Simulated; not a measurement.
**What other settings do to the phonons of ZnIn2 (built on the sites of a database entry of MgB2)**

Wanted: the effect of changed and faulty phonon settings on ZnIn2 (built on the sites of a database entry of MgB2).

Calculated with an electronic-structure code; DFT PBEsol, scalar-relativistic, plane waves, norm-conserving pseudopotentials.

The structure was built from a prototype and need not be the compound's stable phase.

**1. Set-up**

Symmetry: P6/mmm, No. 191, hexagonal system. The conventional cell has a = 5.149 Å, b = 5.149 Å, c = 2.990 Å, α = 90.00°, β = 90.00°, γ = 120.00°. Nearest to Zn lie 2 Zn at 2.99 Å and 12 In at 3.33 Å. Nearest to In lie 5 In at 2.97 to 2.99 Å and 6 Zn at 3.33 Å. Farther neighbours are not listed.

As a file:

```cif
data_structure
_symmetry_space_group_name_H-M 'P 1'
_symmetry_Int_Tables_number 1
_cell_length_a 5.1495
_cell_length_b 5.1495
_cell_length_c 2.9900
_cell_angle_alpha 90.000
_cell_angle_beta 90.000
_cell_angle_gamma 120.000
_cell_volume 68.67
loop_
_atom_site_label
_atom_site_type_symbol
_atom_site_fract_x
_atom_site_fract_y
_atom_site_fract_z
_atom_site_occupancy
Zn1 Zn 0.00000 0.00000 0.00000 1
In2 In 0.33333 0.66667 0.50000 1
In3 In 0.66667 0.33333 0.50000 1
```

**2. Zone-centre response**

The cell comes from relaxations at this level that are not shown. The zone centre comes first: it holds the modes that light can see, as far as symmetry allows. No field response is asked, since the mesh shows no gap.

The input, input.yaml:

```yaml
crystal:
  lattice:
    - [5.149492037, 4.0657e-06, 0.0]
    - [-2.5747495395, 4.4595888878, 0.0]
    - [0.0, 0.0, 2.9900494017]
  atoms:
    - { symbol: Zn, position: [0.0, 0.0, 0.0] }
    - { symbol: In, position: [0.3333333333, 0.6666666667, 0.5] }
    - { symbol: In, position: [0.6666666667, 0.3333333333, 0.5] }
kpoints:
  mp_grid: { grid: [12, 12, 16] }
hamiltonian:
  xc: pbesol
  pseudopotentials: { kind: nc }
scf:
  occupations: { method: methfessel_paxton, width: 0.2 }
output:
  eigenvalues: true
phonons:
  method: dfpt
```

Run with:

```
$ dft run input.yaml --threads 8 --pin off --max-ram 14336MiB --backend cpu --events-out ev --progress --plain --runs-dir out
```

Numbers of over 12 decimals in the logs are rounded to 6 here.

The log of the run:

```text
Engine: dft, aarch64-unknown-linux-gnu
Pseudopotentials: kind: nc
Pseudopotential: Zn, nc, valence charge 20, recommended cutoff 1142.878222 eV (normal), Zn.nc.paw (PseudoDojo's, or run here from an input of PseudoDojo's: the run reads no file of this project's for it)
Pseudopotential: In, nc, valence charge 13, recommended cutoff 952.398519 eV (normal), In.nc.paw (PseudoDojo's, or run here from an input of PseudoDojo's: the run reads no file of this project's for it)
Functional definition: PBEsol
  exchange = pbesol_x
  correlation = pbesol_c
Crystal: 3 atoms, lattice volume = 68.665 Å³
Basis set: ecut = 1142.878222 eV, 6035 PW (Γ), exchange–correlation on 120×120×72 points (8 copies of the dense FFT grid, shifted against one another)
Bands: 28, of which v1, the nominal top of the filled ones, is band 23 counted from 1 (22 counted from 0)
Symmetry: 24 space group operations
k-points: 632 of 2304 (irreducible under 2 space group operations, time reversal used)
Non-local potential: Zn, projectors of the file, l = 0: 2, l = 1: 2, l = 2: 2
Non-local potential: In, projectors of the file, l = 0: 2, l = 1: 2, l = 2: 2
Initial density: superposition of atomic densities (chi_scale 0.1, normalization cell, long waves kept (reshape's long-wave potential 0.00 eV rms))
Initial wavefunctions: pseudopotential atomic-orbital guess
Functional: x = pbesol(κ = 0.804, μ = 0.123457), c = pbesol(β = 0.046)
SCF iter   1: F=—  HF=-9292.566638 eV  |F-HF|=—  |Δ(HF+E_count)|=         —  Δρ=2.07e-2  dr2=3.52e-1  ethr=3.10e-3  ⟨swp⟩=5.2  Hψ=68072  notcnv=0
preconditioner: auto → Kerker (q_TF=auto, 2.552 Å⁻¹)  [metal: Δε(μ)=0.009 eV  Ē_g=13.606 eV  σ=0.200 eV  W_gap=0.04  n_scr=26 (ndim 8)  ℏωp=27.6 eV  f_vac=0.000  D(μ)=1.05/eV (n_scr^D=6)]
SCF iter   2: F=—  HF=-9292.473477 eV  |F-HF|=—  |Δ(HF+E_count)|=   9.32e-2  S|Δr|=    0.00e0  Δρ=1.22e-2  dr2=1.24e-1  ethr=7.65e-4  ⟨swp⟩=1.0  Hψ=22753  notcnv=0
SCF iter   3: F=—  HF=-9292.437214 eV  |F-HF|=—  |Δ(HF+E_count)|=   3.63e-2  S|Δr|=    0.00e0  Δρ=3.92e-3  dr2=4.98e-3  ethr=2.70e-4  ⟨swp⟩=2.2  Hψ=25111  notcnv=0  defer=1
SCF iter   4: F=—  HF=-9292.437336 eV  |F-HF|=—  |Δ(HF+E_count)|=   1.22e-4  S|Δr|=    0.00e0  Δρ=2.20e-3  dr2=1.51e-3  ethr=1.08e-5  ⟨swp⟩=2.2  Hψ=29143  notcnv=0  defer=5
SCF iter   5: F=—  HF=-9292.436862 eV  |F-HF|=—  |Δ(HF+E_count)|=   4.74e-4  S|Δr|=    0.00e0  Δρ=6.25e-4  dr2=1.01e-4  ethr=3.29e-6  ⟨swp⟩=2.5  Hψ=30760  notcnv=0  defer=6
SCF iter   6: F=—  HF=-9292.436844 eV  |F-HF|=—  |Δ(HF+E_count)|=   1.77e-5  S|Δr|=    0.00e0  Δρ=2.69e-4  dr2=2.74e-5  ethr=2.19e-7  ⟨swp⟩=2.6  Hψ=30751  notcnv=0  defer=9
SCF iter   7: F=—  HF=-9292.436857 eV  |F-HF|=—  |Δ(HF+E_count)|=   1.30e-5  S|Δr|=    0.00e0  Δρ=5.94e-5  dr2=1.54e-6  ethr=5.96e-8  ⟨swp⟩=2.1  Hψ=28223  notcnv=0  defer=9
SCF iter   8: F=—  HF=-9292.436579 eV  |F-HF|=—  |Δ(HF+E_count)|=   2.78e-4  S|Δr|=    0.00e0  Δρ=2.13e-5  dr2=1.86e-7  ethr=3.36e-9  ⟨swp⟩=3.3  Hψ=42479  notcnv=0  defer=26
SCF iter   9: F=—  HF=-9292.436579 eV  |F-HF|=—  |Δ(HF+E_count)|=   7.24e-8  S|Δr|=    0.00e0  Δρ=3.66e-6  dr2=2.75e-9  ethr=4.05e-10  ⟨swp⟩=2.1  Hψ=32149  notcnv=0  defer=26
SCF iter  10: F=—  HF=-9292.436579 eV  |F-HF|=—  |Δ(HF+E_count)|=  4.00e-11  S|Δr|=    0.00e0  Δρ=1.56e-6  dr2=7.50e-10  ethr=5.98e-12  ⟨swp⟩=3.2  Hψ=35790  notcnv=0  defer=26
SCF iter  11: F=—  HF=-9292.436579 eV  |F-HF|=—  |Δ(HF+E_count)|=  2.62e-10  S|Δr|=    0.00e0  Δρ=3.28e-7  dr2=3.80e-11  ethr=1.63e-12  ⟨swp⟩=2.0  Hψ=30802  notcnv=0  defer=26
SCF iter  12: F=-9292.436579 eV  HF=-9292.436579 eV  |F-HF|=1.82e-12  |Δ(HF+E_count)|=  1.09e-11  S|Δr|=    0.00e0  Δρ=3.02e-8  dr2=3.71e-13  ethr=1.00e-12  ⟨swp⟩=12.6  Hψ=122257  notcnv=0
SCF 1 converged in 12 iterations: F = -9292.436579 eV  dr2 = 3.71e-13
DFPT response loops at Γ: preconditioner auto → Kerker (q_TF=auto, 2.552 Å⁻¹) (partly filled bands, converged f_vac=0.000); β = 1.00, the filter's whole step (`scf.mixing.beta` (0.50) is not read by the response loops under this deck's `scf.mixing.preconditioner`; to damp them name `kerker` or `kerker_dos`, under which they read `scf.mixing.beta`, and type it under 1.00, their step now; both keys bind the ground state too); Broyden in place of MSR1
SCF converged after 12 iterations
Stability not checked: this state was not tested for a lower state beside it, because cold or Methfessel-Paxton smearing, or corrected tetrahedra, fill the levels in a way that the test cannot read (fill_not_monotonic; see scf.lower_state_search)
Free energy (F): -9292.436579 eV
Harris-Foulkes:  -9292.436579 eV  (|F-HF|=1.82e-12)
Internal energy: -9292.438849 eV  (E = F + TS)
E sigma→0 (E₀):  -9292.437146 eV
Entropy (-TS):   0.002270 eV (0.757 meV/atom)
Fermi energy:    11.068458 eV
--- Per-component energies (eV) ---
  E_band       = -613.288245
  E_kinetic    = 4778.528387
  E_local      = -8046.395696  (includes V_loc(G=0)·N_el)
  E_nonlocal   = -2102.541719
  E_hartree    = 3034.246732
  E_xc         = -1683.643472
  E_vxc        = -1311.372739  (∫ρ·V_xc dr)
  E_ewald      = -5272.633080
  E_smearing   = 0.002270  (= −TS)
  E_closure    = 0.000000  (closes the sum)
  Σ components = -9292.436579   (vs F -9292.436579, Δ=0.00e0)
--- Band table (eV; the first three rows and the last of 632) ---
  k-point 0: bands = [... 19 lower, 4.3088, 8.5483, 9.5511, 10.0059, 10.0059, 10.7854, 10.7854, 18.2153, ... 1 higher]
  k-point 1: bands = [... 19 lower, 4.2981, 8.6060, 9.6025, 10.0771, 10.0771, 10.8629, 10.8629, 17.2697, ... 1 higher]
  k-point 2: bands = [... 19 lower, 4.2681, 8.7814, 9.7575, 10.2883, 10.2883, 11.0930, 11.0930, 15.5812, ... 1 higher]
  k-point 631: bands = [... 19 lower, 7.1588, 8.1841, 8.8517, 9.7678, 9.9881, 10.4926, 14.9130, 15.8472, ... 1 higher]
--- Phonons (Γ-DFPT): 4 representative perturbations + reference, on 632 of 2304 k-points (Σ response iterations 12) ---
  k mesh reduced under 2 symmetry operations, with k and −k counted as one. Each operation leaves every solved perturbation unchanged. A smaller set is not used because it would not reduce the number of displacements times k-points to solve
  ASR residual: 1.933e-4 → 0.000e0 eV/Å²; symmetrization residual: 4.907e-4 eV/Å²
  ASR residual per site (eV/Å²): 1.93e-4 3.93e-5 3.93e-5
  Γ frequencies (cm⁻¹): -35.38 -25.43 0.00 0.00 0.00 59.97 59.97 122.53 122.53
  non-analytic LO–TO correction: not included (Born effective charges unavailable; polar crystals: no LO–TO splitting at Γ)
```

It took 3.9 min on 8 threads of Arm Neoverse V2, shared host; peak memory 9.5 GiB; 30 min of CPU time.

In the SCF lines HF is the Harris–Foulkes energy and dr2 the Hartree energy of the density residual, in eV; the loop may stop once dr2 is under the threshold and the program's other checks hold. Hψ counts applications of the Hamiltonian.

Numbers from this step:

- volume per atom: 22.89 Å³
- gap on the k-mesh: 0 eV
- sum-rule residual before enforcement: 1.93e-4 eV/Å²
- point group: 6/mmm
- highest optical mode at the zone centre (no LO-TO term): 122.5 cm⁻¹
- lowest optical zone-centre mode: -35.38 cm⁻¹

Patterns of degenerate modes are one choice out of their space. Modes at Γ, with each element's share of the kinetic energy (negative means imaginary):

```csv
mode,frequency (cm⁻¹),symmetry,Zn %,In %
1,-35.4,B1g,0,100
2,-25.4,A2u,78,22
3,0.0,acoustic,22,78
4,0.0,acoustic,22,78
5,0.0,acoustic,22,78
6,60.0,E1u,78,22
7,60.0,E1u,78,22
8,122.5,E2g,0,100
9,122.5,E2g,0,100
```

Displacements in mode 1 (-35.4 cm⁻¹), the largest set to 1:
```
Zn1  0.00  0.00  0.00
In2  0.00  0.00  1.00
In3  0.00  0.00 -1.00
```

Displacements in mode 8 (122.5 cm⁻¹), the largest set to 1:
```
Zn1  0.00  0.00  0.00
In2  1.00  0.00  0.00
In3 -1.00  0.00  0.00
```

Before it was imposed, the acoustic sum rule was missed by 1.9e-4 eV/Å². Small misses are needed for a sound result but don't prove that mesh and cutoff are converged. The lowest optical mode is imaginary, 35.4i cm⁻¹, so the energy falls along it.

**3. The dispersion**

The mesh has a single point along some directions, so zone-edge points there are not solved. Linear response on a 1×1×2 q mesh gives force constants as far as a supercell of that size would.

input.yaml, as its differences from that of step 2:

```diff
@@ -20 +20,9 @@
   method: dfpt
+  qmesh: [1, 1, 2]
+  temperatures: { t_max: 1000, t_step: 50 }
+  qpath:
+    path:
+      - [[0.0, 0.0, 0.0], [0.5, 0.0, 0.0], [0.33333333, 0.33333333, 0.0], [0.0, 0.0, 0.0], [0.0, 0.0, 0.5], [0.5, 0.0, 0.5], [0.33333333, 0.33333333, 0.5], [0.0, 0.0, 0.5]]
+      - [[0.5, 0.0, 0.5], [0.5, 0.0, 0.0]]
+      - [[0.33333333, 0.33333333, 0.5], [0.33333333, 0.33333333, 0.0]]
+    npoints: 10
```

The log of the run:

```text
Warning: phonons: the dynamical matrix that this run interpolates holds no multipole term above the dipole-dipole one, and a site of this crystal is no centre of inversion, so its interpolated transverse optical and acoustic branches and sound speeds can stay off near Gamma, and the density of states and the thermodynamics with them. What a run solves at a wave vector of phonons.qpoints, Gamma apart, where the deck admits one, is free of this, and under fd what a larger phonons.supercell samples
[...]
Crystal: 3 atoms, lattice volume = 68.665 Å³
Basis set: ecut = 1142.878222 eV, 6035 PW (Γ), exchange–correlation on 120×120×72 points (8 copies of the dense FFT grid, shifted against one another)
Bands: 28, of which v1, the nominal top of the filled ones, is band 23 counted from 1 (22 counted from 0)
Symmetry: 24 space group operations
k-points: 171 of 2304
[...]
SCF iter   1: F=—  HF=-9292.566672 eV  |F-HF|=—  |Δ(HF+E_count)|=         —  Δρ=2.07e-2  dr2=3.52e-1  ethr=3.10e-3  ⟨swp⟩=5.2  Hψ=18474  notcnv=0
[...]
SCF iter  12: F=-9292.436579 eV  HF=-9292.436579 eV  |F-HF|=3.64e-12  |Δ(HF+E_count)|=  1.27e-11  S|Δr|=    0.00e0  Δρ=3.19e-8  dr2=4.11e-13  ethr=1.00e-12  ⟨swp⟩=12.6  Hψ=33048  notcnv=0
SCF 1 converged in 12 iterations: F = -9292.436579 eV  dr2 = 4.11e-13
[...]
iter 1 solved again at ethr=7.65e-8 eV; its pass at ethr=3.10e-3 eV (dr2=3.52e-5 eV) is discarded
SCF iter   1: F=—  HF=-9292.436839 eV  |F-HF|=—  |Δ(HF+E_count)|=         —  Δρ=2.47e-6  dr2=7.89e-10  ethr=7.65e-8  ⟨swp⟩=5.6  Hψ=41295  notcnv=0
eigensolver tolerance schedule: the retry pair's looser diagonalisation over-reported the residual by 44561.49 of it (diagonalisation noise at an unbounded share of the residual, at the tolerance the schedule requests for it); recorded, not acted on — ethr = c·dr2/N_el stays at c = 1.0e-1
[...]
SCF iter   2: F=—  HF=-9292.436579 eV  |F-HF|=—  |Δ(HF+E_count)|=   2.60e-4  S|Δr|=    0.00e0  Δρ=1.57e-6  dr2=3.54e-10  ethr=1.72e-12  ⟨swp⟩=5.8  Hψ=18776  notcnv=0
[...]
SCF iter   7: F=-9292.436579 eV  HF=-9292.436579 eV  |F-HF|=5.46e-12  |Δ(HF+E_count)|=    0.00e0  S|Δr|=    0.00e0  Δρ=2.40e-7  dr2=7.51e-12  ethr=1.00e-12  ⟨swp⟩=2.0  Hψ=8517  notcnv=0
SCF 2 converged in 7 iterations: F = -9292.436579 eV  dr2 = 7.51e-12
phonons: the bands overlap, so this run is a metal and interpolates without the dipole-dipole term. If the crystal is really an insulator or semiconductor, its LO-TO splitting is missing
NSCF: frozen V_eff on 171 k-points
WARN: eigensolver did not converge (k=57): 1 band(s) unlocked after 2 eigensolves, warm-restarted (20 sweeps on the last) at ethr=2.09e-12 eV (storage-precision floor; scheduled 1.00e-12 eV) (lowest unlocked band 27, counted from 0; max residual 1.10e-5 eV among the unlocked bands, 1.10e-5 eV over every band; other slots of this pass that fall short are told together in one closing line; warning suppressed until the next SCF loop or pass starts)
WARN: eigensolver did not converge in 2 slots of this pass, the one above among them; of largest residual over every band (k=65): 1 band(s) unlocked (lowest unlocked band 27, counted from 0; max residual 8.73e-4 eV among the unlocked bands, 8.73e-4 eV over every band); of lowest unlocked band (k=57): band 27
[...]
DFPT response loops at q = (0, 0, 0) (fractional): preconditioner auto → Kerker (q_TF=auto, 2.552 Å⁻¹) (partly filled bands, converged f_vac=0.000); β = 1.00, the filter's whole step (`scf.mixing.beta` (0.50) is not read by the response loops under this deck's `scf.mixing.preconditioner`; to damp them name `kerker` or `kerker_dos`, under which they read `scf.mixing.beta`, and type it under 1.00, their step now; both keys bind the ground state too); Broyden in place of MSR1
[...]
SCF converged after 12 iterations
[...]
Free energy (F): -9292.436579 eV
[...]
Internal energy: -9292.438849 eV  (E = F + TS)
E sigma→0 (E₀):  -9292.437146 eV
Entropy (-TS):   0.002270 eV (0.757 meV/atom)
Fermi energy:    11.068458 eV
[...]
--- Band table (eV; the first three rows and the last of 171) ---
  k-point 0: bands = [... 19 lower, 4.3088, 8.5483, 9.5511, 10.0059, 10.0059, 10.7854, 10.7854, 18.2153, ... 1 higher]
  k-point 1: bands = [... 19 lower, 4.2981, 8.6060, 9.6025, 10.0771, 10.0771, 10.8629, 10.8629, 17.2697, ... 1 higher]
  k-point 2: bands = [... 19 lower, 4.2681, 8.7814, 9.7575, 10.2883, 10.2883, 11.0930, 11.0930, 15.5812, ... 1 higher]
  k-point 170: bands = [... 19 lower, 8.0868, 8.0868, 9.1058, 9.1377, 9.1377, 9.9716, 15.7627, 16.9085, ... 1 higher]
--- Phonons (Γ-DFPT): 4 representative perturbations + reference (Σ response iterations 11) ---
  ASR residual: 2.627e-4 → 0.000e0 eV/Å²; symmetrization residual: 1.318e-4 eV/Å²
  ASR residual per site (eV/Å²): 2.63e-4 1.74e-4 1.74e-4
  Γ frequencies (cm⁻¹): -35.37 -25.41 0.00 0.00 0.00 59.98 59.98 122.53 122.53
--- Phonons (arbitrary-q DFPT): 2 irreducible q on the 1×1×2 mesh ---
  q = [0.0000, 0.0000, 0.0000] (star 1, of the zone-centre solve; hermiticity 7.90e-5, symmetrization 1.26e-6): -35.37 -25.41 -0.00 -0.00 -0.00 59.98 59.98 122.53 122.53
  q = [0.0000, 0.0000, -0.5000] (star 1, 4 solved perturbations in 1674 linear systems a pass and spin channel, the states on 666 of 2304 k-point pairs; hermiticity 1.38e-7, symmetrization 8.24e-8, the responses' own estimated error 1.2e-4 eV/Å²): -30.02 -30.02 41.49 41.49 57.35 106.91 106.91 127.02 147.35
  sum rule: each row above includes the acoustic sum rule's correction from the zone centre's row sums; it moved no ω² by more than (1.05 cm⁻¹)²
  mesh force constants: q→R imaginary residual 0.00e0; ASR residual 2.627e-4 → 0.000e0 eV/Å²; symmetrization residual 5.329e-15 eV/Å²
  interpolated dispersion: 93 rows × 9 modes
  density of states and harmonic sums: on the 14×14×22 q-mesh, interpolated from the force constants of a 1×1×2 supercell (no non-analytic term)
  largest difference from the sums on the solved wave vectors: F 7.39e-1 eV, S 9.92e-4 and C_V 2.54e-4 eV/K
  zero-point energy: 0.036939 eV/cell   skipped modes (ω ≤ 0): 218, of them read as no rigid motion or as one in doubt: 215 (5.619e-1 modes/cell left out, lowest -35.37 cm⁻¹)   left out of the sums: 6.25e-2 of the cell's modes: C_V's classical limit lies that fraction below 3 k_B per atom; for a crystal, a wire or a layer, F and S can be off by more, and a phonons.interpolated_qmesh denser along its periods is the remedy for the sampling
```

Elapsed: 5.1 min, on 8 threads; peak memory 9.1 GiB; 39 min of CPU time.

This step gave:

```
sum-rule residual before enforcement                          : 2.63e-4 eV/Å²
lowest optical zone-centre mode                               : -35.37 cm⁻¹
lowest mode on the q mesh (acoustic modes at Γ apart)         : -35.37 cm⁻¹
highest frequency at a solved wavevector (no LO-TO term at Γ) : 147.3 cm⁻¹
```

Frequencies (cm⁻¹) solved at each irreducible wavevector; negative means imaginary. Frequencies by wavevector, by row:

```csv
q in reciprocal lattice units,star,mode 1,mode 2,mode 3,mode 4,mode 5,mode 6,mode 7,mode 8,mode 9
0 0 0,1,-35.4,-25.4,0,0,0,60,60,122.5,122.5
0 0 -0.5,1,-30,-30,41.5,41.5,57.4,106.9,106.9,127,147.3
```

Symmetry leaves 2 wavevectors to solve. The lowest mode among them, the acoustic zeros apart, lies at Γ and is imaginary, 35.4i cm⁻¹, so the energy falls along it.

(Continued in part 2 of 2.)

[Logs are printed without paths, hosts, clocks, repeated set-up lines and the standing remarks that a program may print on its own settings, such as how far it seeks lower states.]

[Hosts, paths, dates, database ids (printed as entryN), source tags and the programs' standing remarks are cut or masked in the printed files.]
